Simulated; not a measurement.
# GaH3 (model cell, started as ReO3 type): the cell at rest

Aim: bring GaH3 (model cell, started as ReO3 type) to small forces and stress, as phonons need.

Main program and level: unnamed code; DFT LDA, scalar-relativistic, plane waves, PAW.

This is a report of a sequence of runs, with most program output left out.

The structure was built from a prototype and need not be the compound's stable phase.

**1. The structure**

It takes space group Pm-3m (No. 221, cubic). The conventional cell has a = 3.919 Å, b = 3.919 Å, c = 3.919 Å, α = 90.00°, β = 90.00°, γ = 90.00°. Ga has 6 H at 1.96 Å nearest. Nearest to H lie 2 Ga at 1.96 Å. Farther neighbours are not listed.

**2. Probe on a coarse mesh**

First a cheap look: the gap decides the mesh and the occupations, the pressure tells how far the cell has to move.

Contents of input.yaml:

```yaml
crystal:
  lattice:
    - [3.9188, 0.0, 0.0]
    - [0.0, 3.9188, 0.0]
    - [0.0, 0.0, 3.9188]
  atoms:
    - { symbol: Ga, position: [0.0, 0.0, 0.0] }
    - { symbol: H, position: [0.5, 0.0, 0.0] }
    - { symbol: H, position: [0.0, 0.5, 0.0] }
    - { symbol: H, position: [0.0, 0.0, 0.5] }
kpoints:
  mp_grid: { grid: [6, 6, 6] }
hamiltonian:
  xc: lda
scf:
  occupations: { method: gaussian, width: 0.1 }
output:
  forces: true
  stress: true
  eigenvalues: true
```

Launch:

```
> dft run input.yaml --threads 4 --pin off --max-ram 7168MiB --backend cpu --events-out ev --progress --plain --runs-dir out
```

Run time: 0.41 s. Hardware: 4 threads of Arm Neoverse V2, shared host; peak memory 0.29 GiB; 1.1 s of CPU time.

This step gave:

- pressure: -11.51 GPa
- volume per atom: 15.05 Å³
- gap on the k-mesh: 0 eV

The coarse mesh shows no gap and a pressure of -11.5 GPa.

**3. Coarse relaxation**

The start is far from rest, so a relaxation with loose tolerances brings it close first.

input.yaml: that of step 2 with these lines changed.

```diff
@@ -20 +20,6 @@
   eigenvalues: true
+relax:
+  adjacent_minimum: "off"
+  f_tol: 0.05
+  max_steps: 80
+  cell: { stress_tol: 0.5 }
```

Elapsed: 1.9 s, on 4 threads; peak memory 0.3 GiB; 5.8 s of CPU time.

Relaxation path:

| step | energy less that of the first step (eV) | largest force component (eV/Å) | pressure (GPa) | volume (Å³) |
| --- | --- | --- | --- | --- |
| 1 | 0.0000 | 0.0000 | -11.51 | 60.18 |
| 2 | -0.5662 | 0.0000 | -9.54 | 51.80 |
| 3 | -0.9223 | 0.0000 | -4.55 | 44.24 |
| 4 | -0.9803 | 0.0000 | 0.58 | 40.22 |
| 5 | -0.9806 | 0.0000 | 0.01 | 40.58 |
| 6* | -0.9752 | 0.0000 | -0.11 | 40.58 |

Relaxation steps marked * repeat the geometry before them on a plane-wave basis chosen anew for their cell, so energy and pressure can jump there.

Forces are held to the 48 operations that the run works with; a distortion that breaks them can't arise in this run.

| cell as run | before | after | change |
| --- | --- | --- | --- |
| a (Å) | 3.919 | 3.436 | -12.3 % |
| b (Å) | 3.919 | 3.436 | -12.3 % |
| c (Å) | 3.919 | 3.436 | -12.3 % |
| volume (Å³/atom) | 15.05 | 10.15 | -32.6 % |

The relaxed structure:

```xyz
4
Lattice="3.4365 0.0000 0.0000 0.0000 3.4365 0.0000 0.0000 0.0000 3.4365" Properties=species:S:1:pos:R:3 pbc="T T T"
Ga    0.0000    0.0000    0.0000
H     1.7182    0.0000    0.0000
H     0.0000    1.7182    0.0000
H     0.0000    0.0000    1.7182
```

This step gave:

```yaml
pressure: -0.1078 GPa
volume_per_atom: 10.15 Å³
```

In this step the volume went from 15.05 to 10.15 Å³/atom.

**4. Bringing the structure to rest**

Harmonic phonons are second derivatives at a point where the forces vanish, and they are wanted at zero stress, so atoms and cell are relaxed first.

Contents of input.yaml:

```yaml
crystal:
  lattice:
    - [3.4364505215, 0.0, 0.0]
    - [0.0, 3.4364505215, 0.0]
    - [0.0, 0.0, 3.4364505215]
  atoms:
    - { symbol: Ga, position: [0.0, 0.0, 0.0] }
    - { symbol: H, position: [0.5, 0.0, 0.0] }
    - { symbol: H, position: [0.0, 0.5, 0.0] }
    - { symbol: H, position: [0.0, 0.0, 0.5] }
kpoints:
  mp_grid: { grid: [10, 10, 10] }
hamiltonian:
  xc: lda
scf:
  occupations: { method: gaussian, width: 0.1 }
output:
  forces: true
  stress: true
  eigenvalues: true
  write_density: true
  write_potential: true
  elf: true
  volumetric_format: npy
relax:
  adjacent_minimum: "off"
  f_tol: 0.005
  max_steps: 80
  cell: { stress_tol: 0.05 }
```

Wall time 1.3 s (4 threads); peak memory 0.32 GiB; 4.3 s of CPU time.

Little changed from the start: no atom moved by 0.005 Å and no cell edge by 0.1 %.

This step gave:

| Property | Result |
| --- | --- |
| pressure | 0.01344 GPa |

ELF in the ac plane at fractional y = 0.000, with atoms of Ga and H within 0.2 Å of it. It is the smooth field of the valence electrons, not physical close to the nuclei.

Ten even steps from '_' (0.15 × 1e-1) to '@' (9.98 × 1e-1), each cell a mean:
```
____..::==%%@@@@@@##--::____
__....::==##@@@@@@##--::..__
::::::::--++##%%##++--::::::
==----::::::--==--::::------
%%##**==::..__..__..::++####
@@@@@@**::__________--##@@@@
@@@@@@%%--________..==%%@@@@
@@@@@@##::__________--##@@@@
%%%%##==::________..::++##%%
======--::::::--::::::--====
::::::::--==##%%**==::::::::
__..::::==##@@@@@@**--::....
____..::==%%@@@@@@##--::..__
--____::==%%@@@@@@%%==::____
```
Columns run along a (3.4 Å), rows up along c (3.4 Å). Atoms in or near the plane, at fractional coordinates: Ga at (0.00, 0.00), H at (0.50, 0.00), H at (0.00, 0.50).

Valence density in the ac plane at fractional y = 0.000, with atoms of Ga and H within 0.2 Å of it. It is the smooth field of the valence electrons, not physical close to the nuclei.

Ten steps, logarithmic in the rise over the least value, from '0' (0 e/Å³) to '9' (45 e/Å³), each cell a mean:
```
87421122211257
54211111111135
22110000000112
11100000000011
11100000000011
22100000000012
32100000000012
22100000000012
11100000000011
11100000000011
22100000000112
54211111111124
87421122211247
98521123211258
```
Columns run along a (3.4 Å), rows up along c (3.4 Å). Atoms in or near the plane, at fractional coordinates: Ga at (0.00, 0.00), H at (0.50, 0.00), H at (0.00, 0.50).

Electrostatic potential energy in the ac plane at fractional y = 0.000, with atoms of Ga and H within 0.2 Å of it. With pseudopotentials it is smooth inside the atoms' cores, unlike the true potential.

Ten even steps from '_' (-34 eV) to '@' (7 eV), each cell a mean:
```
------==####--..==##**==----
------++##%%####%%%%##++----
--==++##%%@@@@@@@@@@%%**++==
****##%%@@@@@@@@@@@@@@%%##**
**##%%@@@@@@@@@@@@@@@@@@%%##
::++%%@@@@@@@@@@@@@@@@@@%%==
__::##@@@@@@@@@@@@@@@@@@##..
..==%%@@@@@@@@@@@@@@@@@@##--
**##%%@@@@@@@@@@@@@@@@@@%%##
**##%%%%@@@@@@@@@@@@@@%%####
====**##%%@@@@@@@@@@%%##++==
------**%%%%%%##%%%%##++----
------==####==::++##**==----
------==****..__::****------
```
Columns run along a (3.4 Å; values clipped at the 3rd and 97th percentile), rows up along c (3.4 Å). Atoms in or near the plane, at fractional coordinates: Ga at (0.00, 0.00), H at (0.50, 0.00), H at (0.00, 0.50).

In this step the volume went from 10.15 to 10.15 Å³/atom.

**5. Relaxing to small forces for the phonons**

Phonons need a cell at rest on their own settings, so the relaxation is repeated with tight tolerances on forces and stress on the k mesh and occupations of the first response run.

Contents of input.yaml:

```yaml
crystal:
  lattice:
    - [3.43719366, 0.0, 0.0]
    - [0.0, 3.43719366, 0.0]
    - [0.0, 0.0, 3.43719366]
  atoms:
    - { symbol: Ga, position: [0.0, 0.0, 0.0] }
    - { symbol: H, position: [0.5, 0.0, 0.0] }
    - { symbol: H, position: [0.0, 0.5, 0.0] }
    - { symbol: H, position: [0.0, 0.0, 0.5] }
kpoints:
  mp_grid: { grid: [10, 10, 10] }
hamiltonian:
  xc: lda
scf:
  occupations: { method: methfessel_paxton, width: 0.15 }
output:
  forces: true
  stress: true
  eigenvalues: true
relax:
  adjacent_minimum: "off"
  f_tol: 0.001
  max_steps: 60
  cell: { stress_tol: 0.01 }
```

Run time: 1.3 s. Hardware: 4 threads; peak memory 0.32 GiB; 4.2 s of CPU time.

Little changed from the start: no atom moved by 0.005 Å and no cell edge by 0.1 %.

Numbers from this step:

```
pressure : 0.005745 GPa
```

The forces vanish by symmetry and the pressure is 0.006 GPa, within the tolerances set. The cell now holds 10.15 Å³/atom.

**6. Outcome**

| Quantity | Value |
| --- | --- |
| space group after relaxation (within 0.01 Å) | Pm-3m |
| lattice constant a | 3.438 Å |
| lattice constant b | 3.438 Å |
| lattice constant c | 3.438 Å |
| volume per atom | 10.2 Å³ |

What this shows: The forces vanish by symmetry and the pressure is 0.006 GPa, within the tolerances set. The cell now holds 10.15 Å³/atom. The relaxation keeps the symmetry of its start, so it says nothing on stability against lower symmetry. The starting cell was built on a prototype and not taken from a measurement, so the phase need not exist.

[Logs are printed without paths, hosts, clocks, repeated set-up lines and the standing remarks that a program may print on its own settings, such as how far it seeks lower states.]

[Hosts, paths, dates, database ids (printed as entryN), source tags and the programs' standing remarks are cut or masked in the printed files.]
